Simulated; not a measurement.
# 3-layer 1T-IrS2 (AA) in a perpendicular field, part 2 of 4

Wanted: the out-of-plane response of the 3-layer 1T-IrS2 (AA). A positive field points along +c.

Plane-wave DFT, PBEsol-D3(BJ), built-in PAW.

So far. Step 2 (Relaxation): The lattice constant a goes from 3.352 to 3.474 Å.

## Step 3: Atoms held, field 0, start network

A sawtooth potential applies the field, turning back in the middle of the vacuum. With the dipole correction the typed value is the field outside the slab. The induced dipole is small, so the SCF threshold is tight.

The cell differs from the one that the last finished run ended in (c 58.783 → 29.568 Å).

File input.yaml:

```yaml
crystal:
  lattice:
    - [3.4736942826, 0.0, 0.0]
    - [-1.7368471413, 3.0083074937, 0.0]
    - [0.0, 0.0, 29.5681520695]
  atoms:
    - { symbol: S, position: [0.6666666667, 0.3333333333, 0.3043815514] }
    - { symbol: Ir, position: [0.0, 0.0, 0.3448055951] }
    - { symbol: S, position: [0.3333333333, 0.6666666667, 0.386760592] }
    - { symbol: S, position: [0.6666666667, 0.3333333333, 0.4590448288] }
    - { symbol: Ir, position: [0.0, 0.0, 0.5] }
    - { symbol: S, position: [0.3333333333, 0.6666666667, 0.5409551712] }
    - { symbol: S, position: [0.6666666667, 0.3333333333, 0.613239408] }
    - { symbol: Ir, position: [0.0, 0.0, 0.6551944049] }
    - { symbol: S, position: [0.3333333333, 0.6666666667, 0.6956184486] }
kpoints:
  mp_grid: { grid: [18, 18, 1] }
  band_path:
    path: [[0, 0, 0], [0.5, 0, 0], [0.33333333, 0.33333333, 0], [0, 0, 0]]
    npoints: 16
hamiltonian:
  xc: pbesol
  dispersion: d3bj
scf:
  occupations: { method: fermi_dirac, width: 0.02585 }
  convergence: { dr2_threshold: 1.0e-10 }
efield:
  axis: 3
  dipole_correction: true
  ramp_position: 0.97
  ramp_width: 0.06
  amplitude: 0
output:
  dos: { projected: true, e_range: [-6, 5] }
  bader: true
  write_potential: true
  write_density: true
  volumetric_format: npy
  elf: true
```

Started as:

```bash
$ dft run input.yaml --threads 4 --pin off --max-ram 12288MiB --backend cpu --events-out ev --progress --plain --runs-dir out
```

Numbers of over 12 decimals in the logs are rounded to 6 here.

The program printed:

```text
[...]
Crystal: 9 atoms, lattice volume = 308.985 Å³
Basis set: ecut = 420 eV, 6033 PW (Γ)
Bands: 53, of which v1, the nominal top of the filled ones, is band 44 counted from 1 (43 counted from 0)
Symmetry: 6 space group operations
k-points: 37 of 324 (time reversal used)
[...]
SCF iter   1: F=—  HF=-40712.294443 eV  |F-HF|=—  |Δ(HF+E_count)|=         —  Δρ=6.02e-3  dr2=2.02e-1  ethr=1.77e-3  p=-0.000 e·Å  D=-2.97e-14 V/Å  ΔV_dip=0.00 eV  dr2_dipole=7.09e-6  V_vac-E_F(+/−)=5.56/5.56 eV  ⟨swp⟩=9.2  Hψ=9458  notcnv=0  defer=14
efield: sawtooth ramp at fractional position 0.9700 (set: `efield.ramp_position`, or a place that a band, a saddle search or an elastic batch's reference lends), width 0.0600; the density the first Hamiltonian is built on has a dipole p = -0.000 e·Å; the dipole correction subtracts the counter field D = -2.97e-14 V/Å, which shifts the + side's vacuum level by +0.00 eV against the − side's; the planar-averaged density in the ramp window peaks in size at 1.9e-6 e/Å³
[...]
SCF iter   2: F=—  HF=-40712.270715 eV  |F-HF|=—  |Δ(HF+E_count)|=   2.37e-2  Δρ=2.88e-3  dr2=4.90e-2  ethr=2.32e-4  p=0.000 e·Å  D=1.34e-5 V/Å  ΔV_dip=-0.00 eV  dr2_dipole=7.95e-6  V_vac-E_F(+/−)=5.74/5.74 eV  ⟨swp⟩=3.0  Hψ=3706  notcnv=0  defer=73
[...]
SCF iter  12: F=-40712.262076 eV  HF=-40712.262076 eV  |F-HF|=5.82e-11  |Δ(HF+E_count)|=  1.75e-10  Δρ=8.42e-8  dr2=4.42e-11  ethr=1.00e-12  p=-0.000 e·Å  D=-2.62e-9 V/Å  ΔV_dip=0.00 eV  dr2_dipole=8.01e-18  V_vac-E_F(+/−)=5.71/5.71 eV  ⟨swp⟩=13.7  Hψ=5692  notcnv=0
SCF 1 converged in 12 iterations: F = -40712.262076 eV  dr2 = 4.42e-11
[...]
NSCF: frozen V_eff on 49 k-points
efield: sawtooth ramp at fractional position 0.9700 (kept from the solve that this one continues, or follows in the run), width 0.0600; the density the first Hamiltonian is built on has a dipole p = -0.000 e·Å; the dipole correction subtracts the counter field D = -2.62e-9 V/Å, which shifts the + side's vacuum level by +0.00 eV against the − side's; the planar-averaged density in the ramp window peaks in size at 3.9e-7 e/Å³
[...]
SCF converged after 12 iterations
Free energy (F): -40712.262076 eV
[...]
Internal energy: -40712.246929 eV  (E = F + TS)
E sigma→0 (E₀):  -40712.254503 eV
Entropy (-TS):   -0.015147 eV (-1.683 meV/atom)
Fermi energy:    2.912811 eV
Dipole field:    D = 0.000000 V/Å  (p = 0.000000 e·Å, saw-weighted, corrected)
Work function:   Φ+ = 5.7137 eV   Φ− = 5.7137 eV
Levels:          The Fermi level and band energies are counted from a zero that moves with the ramp; work functions are not
[...]
--- Band table (eV; the first three rows and the last of 37) ---
  k-point 0: bands = [... 40 lower, 2.3052, 2.3685, 2.4094, 3.1477, 3.5986, 5.9051, 5.9051, 6.5056, ... 5 higher]
  k-point 1: bands = [... 40 lower, 2.3753, 2.5213, 2.6896, 3.3926, 3.6599, 5.7105, 5.8206, 6.2548, ... 5 higher]
  k-point 2: bands = [... 40 lower, 2.5395, 2.6018, 2.9045, 3.6411, 3.8044, 5.4921, 5.6306, 5.8055, ... 5 higher]
  k-point 36: bands = [... 40 lower, 2.3521, 2.5651, 2.5651, 2.8654, 2.8654, 5.2102, 5.2102, 5.7698, ... 5 higher]
--- Bader charges: 9 sites ---
  site symbol  charge [e]  shift [e]
     0      S     -0.2587     0.0071
     1     Ir      0.5247     0.0133
     2      S     -0.2715     0.0062
     3      S     -0.2466     0.0066
     4     Ir      0.5041     0.0132
     5      S     -0.2466     0.0066
     6      S     -0.2715     0.0062
     7     Ir      0.5247     0.0133
     8      S     -0.2587     0.0071
  estimated error of the sums over rays = 4.1e-4 e
```

Wall time 55 s (4 threads of Arm Neoverse V1, shared host); peak memory 1.1 GiB.

Numbers from this step:

| Property | Result |
| --- | --- |
| energy at zero smearing | -40712.2545 eV |
| work function, upper face | 5.714 eV |
| dipole along the normal | 7.52e-10 e·Å |

Running mean over a fixed 2.5 Å (it still follows the layers) of the planar mean; the ramp of the sawtooth is left out. Table of electron's electrostatic potential energy less the Fermi level by z:

```
z (Å)  electron's electrostatic potential energy less the Fermi level (eV)
    4                                                                 5.71
    5                                                                 5.71
    6                                                                 5.69
    7                                                                 5.16
    8                                                                 1.08
    9                                                                -5.77
   10                                                                -10.3
   11                                                                -8.53
   12                                                                -3.27
   13                                                                -3.39
   14                                                                -8.71
   15                                                                -10.4
   16                                                                -6.05
   17                                                                -2.79
   18                                                                -5.02
   19                                                                -10.1
   20                                                                -9.28
   21                                                                -2.53
   22                                                                 3.26
   23                                                                 5.57
   24                                                                 5.71
   25                                                                 5.71
   26                                                                 5.71
```

The density of states has structure finer than the step of the table below, so its rows give means over 0.25 eV, whole bins alone (the curve runs from -6 to 1.99 eV). Peaks (eV: height): -5.560: 16.0, -5.500: 13.9, -5.370: 15.2, -1.670: 17.2, -1.620: 16.5, -1.420: 14.1, -1.340: 15.0.

Density of states against energy, zero at the Fermi level; means over each step:

energy (eV), density of states (states/eV a cell) and a bar:
```
    -5.75       10.9 ############################
    -5.50       11.5 #############################
    -5.25        8.7 ######################
    -5.00        6.9 ##################
    -4.75        6.2 ################
    -4.50        4.5 ############
    -4.25        5.6 ##############
    -4.00        5.8 ###############
    -3.75       10.4 ##########################
    -3.50        8.1 #####################
    -3.25        6.0 ###############
    -3.00        4.7 ############
    -2.75        4.9 #############
    -2.50        3.7 #########
    -2.25        5.0 #############
    -2.00        3.3 ########
    -1.75       10.3 ##########################
    -1.50       11.8 ##############################
    -1.25        9.1 #######################
    -1.00        9.9 #########################
    -0.75        7.8 ####################
    -0.50        8.0 ####################
    -0.25        9.1 #######################
     0.00        7.4 ###################
     0.25        2.7 #######
     0.50        2.6 #######
     0.75        1.6 ####
     1.00        0.9 ##
     1.25        0.0
```

Projected DOS per atom over height of the atomic layer and energy from the Fermi level. Layers: S Ir S S Ir S S Ir S from below.

Ten even steps from '_' (0.00 states/eV) to '@' (2.76 states/eV), each cell a mean:
```
__________________
__________________
__________________
__________________
....__......__....
::==::..::..::==::
::++::::++::::++::
::==::::++::::==::
::++::..**..::++::
::@@..::@@::..@@::
..**....**....**..
........::........
........::........
..::....::....::..
..--::::--::::--..
::==----++----==::
::--::..::..::--::
::::....::....::::
::::....::....::::
::==::::--::::==::
--**::::==::::**--
--++--::==::--++--
```
Columns: height of the atomic layer (Å) from 9 to 20.6 (not evenly spaced); rows upwards: energy from the Fermi level (eV) from -5.96 to 1.96.

Electronic bands along the path, in eV, zero at the Fermi level:

```
  point  band 41  band 42  band 43  band 44  band 45  band 46  band 47  band 48
      Γ    -0.61    -0.54    -0.50     0.23     0.69     2.99     2.99     3.59
halfway    -0.35    -0.14    -0.09     0.29     0.74     2.18     2.42     2.56
      M    -1.37    -1.16    -1.16    -1.12    -0.89     2.68     3.05     3.39
halfway    -0.95    -0.75    -0.50    -0.27    -0.14     2.54     2.74     2.88
      K    -0.56    -0.35    -0.35    -0.05    -0.05     2.30     2.30     2.86
halfway    -0.30    -0.01     0.00     0.22     0.49     2.20     2.34     2.63
      Γ    -0.61    -0.54    -0.50     0.23     0.69     2.99     2.99     3.59
```

Electrostatic potential energy in the ca plane at fractional y = 0.000, with atoms of Ir within 0.2 Å of it. With pseudopotentials it is smooth inside the atoms' cores, unlike the true potential.

Ten even steps from '0' (-56 eV) to '9' (9 eV), each cell a mean:
```
99999999999999999999972000589999984000379999
99999999999999999999985224799999997423689999
99999999999999999999988778899999998877899999
99999999999999999999889999888999888999888999
99999999999999999999889999888999888999888999
99999999999999999999988888889999988888889999
99999999999999999999987556899999998655789999
99999999999999999999973002699999986100489999
99999999999999999999961000589999984000279999
```
Columns run along c (16.0 Å, from fractional 0.05 to 0.60 of the cell; values clipped at the 3rd and 97th percentile), rows up along a (3.5 Å). Atoms in or near the plane, at fractional coordinates: Ir at (0.34, 0.00), Ir at (0.50, 0.00).

Valence density in the ca plane at fractional y = 0.000, with atoms of Ir within 0.2 Å of it. It is the smooth field of the valence electrons, not physical close to the nuclei.

Ten steps, logarithmic in the rise over the least value, from '0' (0.0 e/Å³) to '9' (9.0 e/Å³), each cell a mean:
```
00000000000000000001258998631101236999742100
00000000000000000001235786432111234687532111
00000000000000000012334444332212233444333211
00000000000000000012333333333222333333333222
00000000000000000012333223333222333322333322
00000000000000000012333333333222333333333222
00000000000000000011234665432111234565432111
00000000000000000001247897531101235898642101
00000000000000000001258999631101237999842100
```
Columns run along c (16.0 Å, from fractional 0.05 to 0.60 of the cell), rows up along a (3.5 Å). Atoms in or near the plane, at fractional coordinates: Ir at (0.34, 0.00), Ir at (0.50, 0.00).

ELF in the ca plane at fractional y = 0.000, with atoms of Ir within 0.2 Å of it. It is the smooth field of the valence electrons, not physical close to the nuclei.

Ten even steps from '0' (0.00) to '9' (0.69), each cell a mean:
```
00000000000000000002358889642000247989843100
00000000000000000013445786443101344687443200
00000000000000001256775444676313675444577412
00000000000000013689986324898525897423799633
00000000000000014799996325899535998423799734
00000000000000002478986334787424787433688523
00000000000000000124554564454212454465455311
00000000000000000002346998432001245899643100
00000000000000000001369869742000248968953100
```
Columns run along c (16.0 Å, from fractional 0.05 to 0.60 of the cell), rows up along a (3.5 Å). Atoms in or near the plane, at fractional coordinates: Ir at (0.34, 0.00), Ir at (0.50, 0.00).

The work function of the upper face is 5.71 eV.

## Step 4: Atoms held, field 0.05 V/Å

input.yaml: that of step 3 with these lines changed.

```diff
@@ -31,6 +31,4 @@
   ramp_width: 0.06
-  amplitude: 0
+  amplitude: 0.05
 output:
-  dos: { projected: true, e_range: [-6, 5] }
-  bader: true
   write_potential: true
@@ -38,2 +36 @@
   volumetric_format: npy
-  elf: true
```

The program printed:

```text
[...]
Crystal: 9 atoms, lattice volume = 308.985 Å³
Basis set: ecut = 420 eV, 6033 PW (Γ)
Bands: 53, of which v1, the nominal top of the filled ones, is band 44 counted from 1 (43 counted from 0)
Symmetry: 6 space group operations
k-points: 37 of 324 (time reversal used)
[...]
k-point 0: bands = [... 40 lower, 2.3051, 2.3683, 2.4095, 3.1476, 3.5985, 5.9050, 5.9050, 6.5055, ... 5 higher]
  k-point 1: bands = [... 40 lower, 2.3753, 2.5212, 2.6895, 3.3925, 3.6598, 5.7104, 5.8205, 6.2547, ... 5 higher]
  k-point 2: bands = [... 40 lower, 2.5395, 2.6017, 2.9045, 3.6411, 3.8044, 5.4920, 5.6305, 5.8054, ... 5 higher]
  k-point 36: bands = [... 40 lower, 2.3524, 2.5645, 2.5655, 2.8647, 2.8660, 5.2091, 5.2112, 5.7687, ... 5 higher]
[key lines of the parts left out:]
SCF converged after 13 iterations
Free energy (F): -40712.263064 eV
Fermi energy:    2.912738 eV
Dipole field:    D = 0.023144 V/Å  (p = 0.039520 e·Å, saw-weighted, corrected)
```

Run time: 37 s. Hardware: 4 threads; peak memory 1 GiB.

The dipole is 0.0395 e·Å.

## Step 5: Atoms held, field -0.05 V/Å

input.yaml: that of step 4 with these lines changed.

```diff
@@ -31,3 +31,3 @@
   ramp_width: 0.06
-  amplitude: 0.05
+  amplitude: -0.05
 output:
```

The program printed:

```text
[...]
Crystal: 9 atoms, lattice volume = 308.985 Å³
Basis set: ecut = 420 eV, 6033 PW (Γ)
Bands: 53, of which v1, the nominal top of the filled ones, is band 44 counted from 1 (43 counted from 0)
Symmetry: 6 space group operations
k-points: 37 of 324 (time reversal used)
[...]
k-point 0: bands = [... 40 lower, 2.3051, 2.3683, 2.4095, 3.1476, 3.5985, 5.9050, 5.9050, 6.5055, ... 5 higher]
  k-point 1: bands = [... 40 lower, 2.3753, 2.5212, 2.6895, 3.3925, 3.6598, 5.7104, 5.8205, 6.2547, ... 5 higher]
  k-point 2: bands = [... 40 lower, 2.5395, 2.6017, 2.9045, 3.6411, 3.8044, 5.4920, 5.6305, 5.8054, ... 5 higher]
  k-point 36: bands = [... 40 lower, 2.3524, 2.5645, 2.5655, 2.8647, 2.8660, 5.2091, 5.2112, 5.7687, ... 5 higher]
[key lines of the parts left out:]
SCF converged after 13 iterations
Free energy (F): -40712.263064 eV
Fermi energy:    2.912739 eV
Dipole field:    D = -0.023144 V/Å  (p = -0.039520 e·Å, saw-weighted, corrected)
```

The job ended after 37 s (4 threads; peak memory 1 GiB; 2.4 min of CPU time).

The dipole is -0.0395 e·Å.

## Step 6: Single point, field 0.1 V/Å

input.yaml: that of step 5 with these lines changed.

```diff
@@ -29,5 +29,5 @@
   dipole_correction: true
-  ramp_position: 0.97
-  ramp_width: 0.06
-  amplitude: -0.05
+  ramp_position: 0.9577
+  ramp_width: 0.0846
+  amplitude: 0.1
 output:
```

The program printed:

```text
[...]
Crystal: 9 atoms, lattice volume = 308.985 Å³
Basis set: ecut = 420 eV, 6033 PW (Γ)
Bands: 53, of which v1, the nominal top of the filled ones, is band 44 counted from 1 (43 counted from 0)
Symmetry: 6 space group operations
k-points: 37 of 324 (time reversal used)
[...]
k-point 0: bands = [... 40 lower, 2.3049, 2.3675, 2.4098, 3.1474, 3.5983, 5.9048, 5.9048, 6.5053, ... 5 higher]
  k-point 1: bands = [... 40 lower, 2.3750, 2.5209, 2.6893, 3.3923, 3.6595, 5.7101, 5.8203, 6.2545, ... 5 higher]
  k-point 2: bands = [... 40 lower, 2.5392, 2.6014, 2.9043, 3.6408, 3.8041, 5.4917, 5.6303, 5.8051, ... 5 higher]
  k-point 36: bands = [... 40 lower, 2.3526, 2.5638, 2.5658, 2.8639, 2.8664, 5.2078, 5.2119, 5.7675, ... 5 higher]
[key lines of the parts left out:]
SCF converged after 13 iterations
Free energy (F): -40712.266028 eV
Fermi energy:    2.912488 eV
Dipole field:    D = 0.046289 V/Å  (p = 0.079041 e·Å, saw-weighted, corrected)
```

The job ended after 36 s (4 threads; peak memory 1 GiB).

The dipole is 0.0790 e·Å.

## Step 7: Atoms held, field 0.2 V/Å

input.yaml: that of step 6 with these lines changed.

```diff
@@ -31,3 +31,3 @@
   ramp_width: 0.0846
-  amplitude: 0.1
+  amplitude: 0.2
 output:
```

The program printed:

```text
[...]
Crystal: 9 atoms, lattice volume = 308.985 Å³
Basis set: ecut = 420 eV, 6033 PW (Γ)
Bands: 53, of which v1, the nominal top of the filled ones, is band 44 counted from 1 (43 counted from 0)
Symmetry: 6 space group operations
k-points: 37 of 324 (time reversal used)
[...]
k-point 0: bands = [... 40 lower, 2.3039, 2.3644, 2.4108, 3.1464, 3.5973, 5.9038, 5.9038, 6.5043, ... 5 higher]
  k-point 1: bands = [... 40 lower, 2.3740, 2.5196, 2.6887, 3.3913, 3.6585, 5.7091, 5.8193, 6.2535, ... 5 higher]
  k-point 2: bands = [... 40 lower, 2.5382, 2.6002, 2.9035, 3.6398, 3.8031, 5.4907, 5.6293, 5.8041, ... 5 higher]
  k-point 36: bands = [... 40 lower, 2.3523, 2.5618, 2.5658, 2.8616, 2.8667, 5.2048, 5.2130, 5.7645, ... 5 higher]
[key lines of the parts left out:]
SCF converged after 13 iterations
Free energy (F): -40712.277885 eV
Fermi energy:    2.911485 eV
Dipole field:    D = 0.092583 V/Å  (p = 0.158091 e·Å, saw-weighted, corrected)
```

It took 36 s on 4 threads; peak memory 1 GiB; 2.4 min of CPU time.

The dipole is 0.158 e·Å.

## Step 8: Single point, field 0.3 V/Å

input.yaml: that of step 7 with these lines changed.

```diff
@@ -29,6 +29,8 @@
   dipole_correction: true
-  ramp_position: 0.9577
-  ramp_width: 0.0846
-  amplitude: 0.2
+  ramp_position: 0.9553
+  ramp_width: 0.0894
+  amplitude: 0.3
 output:
+  dos: { projected: true, e_range: [-6, 5] }
+  bader: true
   write_potential: true
@@ -36 +38,2 @@
   volumetric_format: npy
+  elf: true
```

The program printed:

```text
[...]
Crystal: 9 atoms, lattice volume = 308.985 Å³
Basis set: ecut = 420 eV, 6033 PW (Γ)
Bands: 53, of which v1, the nominal top of the filled ones, is band 44 counted from 1 (43 counted from 0)
Symmetry: 6 space group operations
k-points: 37 of 324 (time reversal used)
[...]
--- Bader charges: 9 sites ---
  site symbol  charge [e]  shift [e]
     0      S     -0.2753     0.0071
     1     Ir      0.5243     0.0133
     2      S     -0.2719     0.0062
     3      S     -0.2465     0.0066
     4     Ir      0.5042     0.0132
     5      S     -0.2467     0.0066
     6      S     -0.2710     0.0061
     7     Ir      0.5250     0.0132
     8      S     -0.2421     0.0071
  estimated error of the sums over rays = 3.8e-4 e
[key lines of the parts left out:]
SCF converged after 13 iterations
Free energy (F): -40712.297647 eV
Fermi energy:    2.909799 eV
Dipole field:    D = 0.138891 V/Å  (p = 0.237165 e·Å, saw-weighted, corrected)
```

Elapsed: 57 s, on 4 threads; peak memory 1 GiB.

The dipole is 0.237 e·Å.

(Continued in part 3 of 4.)

[Logs are printed without paths, hosts, clocks, repeated set-up lines and the standing remarks that a program may print on its own settings, such as how far it seeks lower states.]

[Hosts, paths, dates, database ids (printed as entryN), source tags and the programs' standing remarks are cut or masked in the printed files.]

[Maps of the electrostatic potential energy from the program leave out the sawtooth potential of an applied field or a dipole correction, so their vacuum need not be flat; planar profiles and work functions include it.]

[The density of states shown here was stored with 400 of the rows of the run's finer table, so its peaks can read low, often by over a quarter, or be missed, and its means over a window can be off by a tenth or more.]
